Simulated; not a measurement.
# Simulated STM of Ta(211), part 2 of 3

Aim: Tersoff-Hamann images and vacuum spectra of Ta(211).

Plane-wave DFT, PBE, built-in PAW (the session's first sound run).

So far, work function, upper face (eV): step 2 (relaxation) 3.98.

## 3. Images and spectra

This step: plane-wave DFT, PBE, built-in PAW; Tersoff-Hamann images.

In the Tersoff-Hamann model the current follows the density of the states between the Fermi level and the bias, at the tip's place. That density is a faint tail, so the mesh is dense, empty bands are added and converged tightly, and narrow windows give the spectrum.

Contents of input.yaml:

```yaml
crystal:
  lattice:
    - [2.86654409, 0.0, 0.0]
    - [0.0, 4.68104689, 0.0]
    - [0.0, 0.0, 25.1078110486]
  atoms:
    - { symbol: Ta, position: [0.0, 0.5, 0.3385400656] }
    - { symbol: Ta, position: [0.33333333, 0.0, 0.3923600437] }
    - { symbol: Ta, position: [0.6689065093, 0.5, 0.4421127596] }
    - { symbol: Ta, position: [-0.0014609581, 0.0, 0.4982832647] }
    - { symbol: Ta, position: [0.348534697, 0.5, 0.5515549364] }
    - { symbol: Ta, position: [0.6574147127, 0.0, 0.607080189] }
    - { symbol: Ta, position: [0.0596506807, 0.5, 0.6532161424] }
kpoints:
  mp_grid: { grid: [20, 14, 1] }
hamiltonian:
  xc: pbe
scf:
  occupations: { method: fermi_dirac, width: 0.05 }
  convergence: { dr2_threshold: 1.0e-09 }
  n_extra_bands: 17
efield:
  axis: 3
  dipole_correction: true
  ramp_position: 0.97
  ramp_width: 0.06
output:
  band_densities:
    - { e_range: [-0.05, 0] }
    - { e_range: [-0.4, 0] }
    - { e_range: [-1.2, 0] }
    - { e_range: [0, 0.05] }
    - { e_range: [0, 0.4] }
    - { e_range: [0, 1.2] }
    - { e_range: [-2.0, -1.8] }
    - { e_range: [-1.8, -1.6] }
    - { e_range: [-1.6, -1.4] }
    - { e_range: [-1.4, -1.2] }
    - { e_range: [-1.2, -1.0] }
    - { e_range: [-1.0, -0.8] }
    - { e_range: [-0.8, -0.6] }
    - { e_range: [-0.6, -0.4] }
    - { e_range: [-0.4, -0.2] }
    - { e_range: [-0.2, 0.0] }
    - { e_range: [0.0, 0.2] }
    - { e_range: [0.2, 0.4] }
    - { e_range: [0.4, 0.6] }
    - { e_range: [0.6, 0.8] }
    - { e_range: [0.8, 1.0] }
    - { e_range: [1.0, 1.2] }
    - { e_range: [1.2, 1.4] }
    - { e_range: [1.4, 1.6] }
    - { e_range: [1.6, 1.8] }
    - { e_range: [1.8, 2.0] }
  band_residual_tolerance: 0.0001
  dos: { projected: true, e_range: [-5, 4] }
  write_potential: true
  write_density: true
  volumetric_format: npy
```

Started as:

```console
dft run input.yaml --threads 2 --pin off --max-ram 3072MiB --backend cpu --events-out ev --progress --plain --runs-dir out
```

Numbers of over 12 decimals in the logs are rounded to 6 here.

The program printed:

```text
[...]
Crystal: 7 atoms, lattice volume = 336.907 Å³
Basis set: ecut = 420 eV, 6589 PW (Γ)
Bands: 63, of which v1, the nominal top of the filled ones, is band 46 counted from 1 (45 counted from 0)
Symmetry: 2 space group operations
[...]
k-points: 88 of 280 (time reversal used)
[...]
SCF iter   1: F=—  HF=-69521.236770 eV  |F-HF|=—  |Δ(HF+E_count)|=         —  Δρ=6.40e-3  dr2=2.57e0  ethr=1.77e-3  p=-0.013 e·Å  D=-6.74e-3 V/Å  ΔV_dip=0.17 eV  dr2_dipole=2.42e-2  V_vac-E_F(+/−)=4.41/4.24 eV  ⟨swp⟩=8.0  Hψ=25127  notcnv=0  defer=308
[...]
SCF iter  11: F=-69521.146386 eV  HF=-69521.146386 eV  |F-HF|=0.00e0  |Δ(HF+E_count)|=  2.76e-10  Δρ=1.08e-7  dr2=8.65e-11  ethr=1.10e-12  p=-0.017 e·Å  D=-8.90e-3 V/Å  ΔV_dip=0.22 eV  dr2_dipole=3.42e-11  V_vac-E_F(+/−)=3.96/3.74 eV  ⟨swp⟩=18.1  Hψ=23963  notcnv=0
SCF 1 converged in 11 iterations: F = -69521.146386 eV  dr2 = 8.65e-11
[...]
SCF converged after 11 iterations
Free energy (F): -69521.146386 eV
[...]
Internal energy: -69521.053114 eV  (E = F + TS)
E sigma→0 (E₀):  -69521.099750 eV
Entropy (-TS):   -0.093272 eV (-13.325 meV/atom)
Fermi energy:    4.724842 eV
Dipole field:    D = -0.008908 V/Å  (p = -0.016585 e·Å, saw-weighted, corrected)
Work function:   Φ+ = 3.9596 eV   Φ− = 3.7360 eV
[...]
--- Band table (eV; the first three rows and the last of 88) ---
  k-point 0: bands = [... 42 lower, 4.1451, 4.5853, 4.6062, 4.9165, 5.0619, 5.0865, 5.2472, 5.3497, ... 13 higher]
  k-point 1: bands = [... 42 lower, 4.1680, 4.5292, 4.6151, 4.9308, 5.0558, 5.0984, 5.2556, 5.4072, ... 13 higher]
  k-point 2: bands = [... 42 lower, 4.2947, 4.4590, 4.6308, 4.9222, 5.0439, 5.1094, 5.3013, 5.5802, ... 13 higher]
  k-point 87: bands = [... 42 lower, 4.4654, 4.6975, 4.7502, 4.8876, 5.5463, 5.9137, 6.0866, 6.3385, ... 13 higher]
--- Band densities, each state counted as filled ---
  window                                       electrons  max residual (eV)  cut levels
  e_range: [-0.05, 0]                           0.521429             6.6e-6           0
  e_range: [-0.4, 0]                            4.228571             6.6e-6           0
  e_range: [-1.2, 0]                           12.421429             6.6e-6           0
  e_range: [0, 0.05]                            0.592857             1.3e-5           0
  e_range: [0, 0.4]                             4.235714             4.9e-5           0
  e_range: [0, 1.2]                             8.171429             4.9e-5           0
  e_range: [-2, -1.8]                           1.378571             3.6e-6           0
  e_range: [-1.8, -1.6]                         1.671429             3.6e-6           0
  e_range: [-1.6, -1.4]                         2.700000             3.4e-6           0
  e_range: [-1.4, -1.2]                         2.264286             3.5e-6           0
  e_range: [-1.2, -1]                           1.992857             3.4e-6           0
  e_range: [-1, -0.8]                           2.178571             3.8e-6           0
  e_range: [-0.8, -0.6]                         1.571429             3.3e-6           0
  e_range: [-0.6, -0.4]                         2.450000             3.8e-6           0
  e_range: [-0.4, -0.2]                         2.078571             3.9e-6           0
  e_range: [-0.2, 0]                            2.150000             6.6e-6           0
  e_range: [0, 0.2]                             2.421429             4.7e-5           0
  e_range: [0.2, 0.4]                           1.814286             4.9e-5           0
  e_range: [0.4, 0.6]                           0.950000             4.7e-5           0
  e_range: [0.6, 0.8]                           0.807143             3.4e-5           0
  e_range: [0.8, 1]                             1.278571             3.2e-5           0
  e_range: [1, 1.2]                             0.900000             3.5e-5           0
  e_range: [1.2, 1.4]                           0.892857             3.0e-5           0
  e_range: [1.4, 1.6]                           0.914286             2.5e-5           0
  e_range: [1.6, 1.8]                           0.971429             3.5e-5           0
  e_range: [1.8, 2]                             0.971429             3.5e-5           0
```

Wall time 4.3 min (2 threads of Arm Neoverse N1, shared host); peak memory 1.9 GiB.

Reading the cycles: dr2 is the Hartree energy of the density residual (eV), the measure of convergence; HF is the Harris–Foulkes estimate of the energy, which meets the free energy F at convergence.

Numbers from this step:

```yaml
energy_at_zero_smearing: -69521.0997 eV
work_function_upper_face: 3.960 eV
work_function_lower_face: 3.736 eV
dipole_along_the_normal: -0.01658 e·Å
decay_constant_at_minus_0p05_v: 1.123 Å⁻¹
decay_constant_at_minus_0p4_v: 1.072 Å⁻¹
decay_constant_at_minus_1p2_v: 1.092 Å⁻¹
decay_constant_at_plus_0p05_v: 0.9780 Å⁻¹
decay_constant_at_plus_0p4_v: 0.9827 Å⁻¹
decay_constant_at_plus_1p2_v: 0.9547 Å⁻¹
step_between_the_vacuum_levels: 0.2237 eV
```

Tip height over the top atom over a1 and a2. Constant current at the density 7.107e-04 e/Å^3, sample bias +0.4 V.

Values in Å, 12 rows by 16 columns, each cell a mean:
```
2.64 2.64 2.63 2.63 2.64 2.65 2.66 2.67 2.68 2.69 2.69 2.69 2.69 2.68 2.67 2.66
2.77 2.77 2.76 2.76 2.77 2.78 2.79 2.80 2.81 2.82 2.82 2.82 2.81 2.81 2.79 2.78
2.93 2.92 2.92 2.92 2.92 2.93 2.94 2.95 2.96 2.96 2.97 2.96 2.96 2.95 2.94 2.93
3.08 3.07 3.07 3.07 3.08 3.08 3.09 3.10 3.10 3.11 3.11 3.11 3.11 3.10 3.09 3.09
3.16 3.16 3.15 3.15 3.16 3.16 3.17 3.17 3.18 3.18 3.19 3.19 3.18 3.18 3.17 3.17
3.20 3.19 3.19 3.19 3.19 3.20 3.20 3.21 3.21 3.22 3.22 3.22 3.22 3.21 3.21 3.20
3.17 3.17 3.16 3.16 3.17 3.17 3.18 3.18 3.19 3.20 3.20 3.20 3.20 3.19 3.19 3.18
3.10 3.09 3.09 3.09 3.09 3.10 3.11 3.11 3.12 3.13 3.13 3.13 3.13 3.12 3.11 3.11
2.98 2.98 2.97 2.97 2.98 2.99 2.99 3.00 3.01 3.02 3.02 3.02 3.01 3.01 3.00 2.99
2.80 2.80 2.79 2.79 2.80 2.81 2.82 2.83 2.84 2.85 2.85 2.85 2.84 2.83 2.82 2.81
2.67 2.66 2.65 2.66 2.66 2.67 2.68 2.70 2.71 2.71 2.72 2.72 2.71 2.70 2.69 2.68
2.60 2.59 2.58 2.58 2.59 2.60 2.61 2.62 2.64 2.64 2.65 2.65 2.64 2.63 2.62 2.61
```
Columns: a1 from 0 to 0.95; rows upwards: a2 from 0 to 0.938.

Tip height over the top atom over a1 and a2. Constant current at the density 2.242e-03 e/Å^3, sample bias +1.2 V.

Ten even steps from '0' (2.28 Å) to '9' (3.28 Å):
```
00000111111121111111
22222233333333333332
44444555555555555554
66666666677777776666
87778888888888888888
88888999999999999998
99999999999999999999
99999999999999999999
99999999999999999999
88888999999999999998
87778888888888888888
66666666677777776666
44444555555555555554
22222233333333333332
00000111111121111111
00000000011111110000
```
Columns: a1 from 0 to 0.95; rows upwards: a2 from 0 to 0.938.

Tip height over the top atom over a1 and a2. Constant current at the density 6.885e-05 e/Å^3, sample bias -0.05 V.

Ten even steps from '0' (2.17 Å) to '9' (3.31 Å):
```
00000000111111111110
22222222233333333332
44444444455555555555
66666666666677777776
88877777788888888888
99888888889999999999
99999999999999999999
99999999999999999999
99999999999999999999
99888888889999999999
88877777788888888888
66666666666677777776
44444444455555555555
22222222233333333332
00000000111111111110
00000000000000000000
```
Columns: a1 from 0 to 0.95; rows upwards: a2 from 0 to 0.938.

Tip height over the top atom over a1 and a2. Constant current at the density 9.988e-06 e/Å^3, sample bias -1.2 V.

Values in Å, 12 rows by 16 columns, each cell a mean:
```
4.91 4.91 4.91 4.91 4.91 4.91 4.91 4.91 4.91 4.91 4.91 4.91 4.91 4.91 4.91 4.91
4.94 4.94 4.94 4.94 4.94 4.95 4.95 4.95 4.95 4.95 4.95 4.95 4.95 4.95 4.95 4.94
4.99 4.99 4.99 4.99 4.99 4.99 4.99 4.99 4.99 4.99 4.99 4.99 4.99 4.99 4.99 4.99
5.04 5.04 5.04 5.04 5.04 5.04 5.04 5.04 5.04 5.04 5.04 5.04 5.04 5.04 5.04 5.04
5.06 5.06 5.06 5.06 5.06 5.06 5.07 5.07 5.07 5.07 5.07 5.07 5.07 5.07 5.07 5.07
5.08 5.08 5.07 5.07 5.08 5.08 5.08 5.08 5.08 5.08 5.08 5.08 5.08 5.08 5.08 5.08
5.07 5.07 5.07 5.07 5.07 5.07 5.07 5.07 5.07 5.07 5.07 5.07 5.07 5.07 5.07 5.07
5.04 5.04 5.04 5.04 5.04 5.04 5.04 5.04 5.05 5.05 5.05 5.05 5.05 5.05 5.05 5.04
5.01 5.00 5.00 5.00 5.00 5.01 5.01 5.01 5.01 5.01 5.01 5.01 5.01 5.01 5.01 5.01
4.95 4.95 4.95 4.95 4.95 4.95 4.95 4.96 4.96 4.96 4.96 4.96 4.96 4.96 4.95 4.95
4.92 4.92 4.92 4.92 4.92 4.92 4.92 4.92 4.92 4.92 4.92 4.92 4.92 4.92 4.92 4.92
4.90 4.90 4.90 4.90 4.90 4.90 4.90 4.90 4.90 4.90 4.90 4.90 4.90 4.90 4.90 4.90
```
Columns: a1 from 0 to 0.95; rows upwards: a2 from 0 to 0.938.

Density over a1 and a2. Constant height 5 Å over the top atom, sample bias +1.2 V.

Ten even steps from '_' (3.29 × 1e-5 e/Å³) to '@' (6.63 × 1e-5 e/Å³):
```
________________________________________
........................................
::::::::::::::------------------::::::::
========================================
****************************************
%%%%%%%%%%%%%%%%%%%%%%%%%%%%%%%%%%%%%%%%
@@@@@@@@@@@@@@@@@@@@@@@@@@@@@@@@@@@@@@@@
@@@@@@@@@@@@@@@@@@@@@@@@@@@@@@@@@@@@@@@@
@@@@@@@@@@@@@@@@@@@@@@@@@@@@@@@@@@@@@@@@
%%%%%%%%%%%%%%%%%%%%%%%%%%%%%%%%%%%%%%%%
****************************************
========================================
::::::::::::::------------------::::::::
........................................
________________________________________
________________________________________
```
Columns: a1 from 0 to 0.95; rows upwards: a2 from 0 to 0.938.

Table of local density of states 4 A over the top atom by energy, zero at the Fermi level; values in e/(Å³ eV):

```tsv
energy (eV)	mean over the cell	over Ta (atom 7)
-1.90	9.8e-6	1.1e-5
-1.70	2.5e-5	1.9e-5
-1.50	2.7e-5	2.2e-5
-1.30	1.9e-5	1.8e-5
-1.10	2.6e-5	2.4e-5
-0.90	4.2e-5	5.0e-5
-0.70	3.1e-5	3.8e-5
-0.50	9.9e-5	1.3e-4
-0.30	1.0e-4	1.3e-4
-0.10	1.6e-4	2.3e-4
-0.03	1.5e-4	2.5e-4
0.03	2.1e-4	2.8e-4
0.10	2.1e-4	2.7e-4
0.30	3.1e-4	3.9e-4
0.50	2.4e-4	3.0e-4
0.70	1.3e-4	1.4e-4
0.90	4.0e-4	6.6e-4
1.10	4.4e-4	7.3e-4
1.30	5.0e-4	7.5e-4
1.50	2.2e-4	3.4e-4
1.70	3.0e-4	4.7e-4
1.90	1.9e-4	2.4e-4
```

States from 0 to 1.2 eV. Table of planar mean of the window's density by height over the top atom:

```tsv
height over the top atom (Å)	planar mean of the window's density (e/Å³)
1.50	0.0270
1.75	0.0191
2.00	0.0129
2.25	0.00852
2.50	0.00552
2.75	0.00353
3.00	0.00224
3.25	0.00142
3.50	8.9e-4
3.75	5.5e-4
4.00	3.4e-4
4.25	2.1e-4
4.50	1.3e-4
4.75	8.0e-5
5.00	4.9e-5
5.25	3.0e-5
5.50	1.8e-5
5.75	1.1e-5
6.00	6.8e-6
6.25	4.1e-6
6.50	2.5e-6
6.75	1.5e-6
7.00	9.1e-7
```

Projected DOS per atom over height of the atomic layer and energy from the Fermi level. Layers: Ta Ta Ta Ta Ta Ta Ta from below.

Ten even steps from '0' (0.18 states/eV) to '9' (2.16 states/eV), each cell a mean:
```
3344433
6543446
7332346
5221234
4211123
3111112
4211114
3111123
9434258
9445459
8555557
7656666
6777676
6555557
2210122
1322221
2343432
2453443
1222221
1222221
0001100
0000000
```
Columns: height of the atomic layer (Å) from 8.5 to 16.4 (not evenly spaced); rows upwards: energy from the Fermi level (eV) from -4.97 to 3.5.

Band density in the ca plane at fractional y = 0.500, with atoms of Ta within 0.2 Å of it.

Values in units of 1e-2 Å⁻³, 5 rows by 16 columns, each cell a mean:
```
0.0 0.2 0.6 1.3 1.0 0.5 0.2 0.3 0.3 0.3 0.9 1.4 0.8 0.1 0.0 0.0
0.0 0.2 0.6 0.5 0.4 0.4 0.5 0.2 0.4 0.1 0.3 0.7 0.5 0.1 0.0 0.0
0.0 0.2 0.6 0.3 0.1 0.4 0.4 0.5 0.8 0.3 0.2 0.7 0.4 0.1 0.0 0.0
0.0 0.3 1.0 0.6 0.1 0.2 0.3 0.4 0.5 1.1 1.5 0.9 0.4 0.1 0.0 0.0
0.0 0.3 1.5 0.9 0.6 0.3 0.3 0.3 0.4 0.9 2.2 1.8 1.0 0.1 0.0 0.0
```
Columns run along c (16.0 Å, from fractional 0.22 to 0.85 of the cell), rows up along a (2.9 Å). Atoms in or near the plane, at fractional coordinates: Ta at (0.34, 0.00), Ta at (0.44, 0.67), Ta at (0.55, 0.35), Ta at (0.65, 0.06).

Band density in the ca plane at fractional y = 0.500, with atoms of Ta within 0.2 Å of it.

Ten steps, logarithmic in the rise over the least value, from '0' (0.00 Å⁻³) to '9' (0.16 Å⁻³), each cell a mean:
```
01234678789877787555556666677898986432100000
01234578898777887666666655555788776432100000
01234678876666777776666764444677765432100000
01234677775445678776678775544677765431100000
01235677875444578766688777666788765431100000
01235678887544567666677778888898765431100000
01235689898665566666656787889987876432100000
01235699878876677655556766789878986532100000
```
Columns run along c (16.0 Å, from fractional 0.22 to 0.85 of the cell), rows up along a (2.9 Å). Atoms in or near the plane, at fractional coordinates: Ta at (0.34, 0.00), Ta at (0.44, 0.67), Ta at (0.55, 0.35), Ta at (0.65, 0.06).

Band density in the ca plane at fractional y = 0.500, with atoms of Ta within 0.2 Å of it.

Values in Å⁻³, 5 rows by 16 columns, each cell a mean:
```
0.00 0.02 0.14 0.23 0.17 0.18 0.08 0.08 0.11 0.07 0.14 0.22 0.07 0.01 0.00 0.00
0.00 0.02 0.12 0.17 0.09 0.15 0.13 0.09 0.15 0.04 0.07 0.13 0.04 0.01 0.00 0.00
0.00 0.02 0.10 0.11 0.03 0.13 0.14 0.12 0.20 0.08 0.08 0.12 0.04 0.01 0.00 0.00
0.00 0.03 0.14 0.21 0.05 0.08 0.09 0.09 0.15 0.18 0.19 0.18 0.05 0.01 0.00 0.00
0.00 0.03 0.22 0.18 0.12 0.09 0.09 0.07 0.16 0.14 0.22 0.21 0.09 0.01 0.00 0.00
```
Columns run along c (16.0 Å, from fractional 0.22 to 0.85 of the cell), rows up along a (2.9 Å). Atoms in or near the plane, at fractional coordinates: Ta at (0.34, 0.00), Ta at (0.44, 0.67), Ta at (0.55, 0.35), Ta at (0.65, 0.06).

By hand: a state at energy E under a flat barrier decays with κ = 0.512 √(barrier in eV) Å⁻¹. For the window at +0.05 V the mean barrier is 3.96 − (+0.03) = 3.93 eV, so κ = 1.02 Å⁻¹ for states at the zone centre; the fit gives 0.98 Å⁻¹. It is smaller, as where the barrier has not reached its full height so near the surface.

Over the biases and setpoints the corrugation runs from 0.16 to 1.1 Å.

(Part 2 of 3 ends here.)

[Logs are printed without paths, hosts, clocks, repeated set-up lines and the standing remarks that a program may print on its own settings, such as how far it seeks lower states.]

[Hosts, paths, dates, database ids (printed as entryN), source tags and the programs' standing remarks are cut or masked in the printed files.]
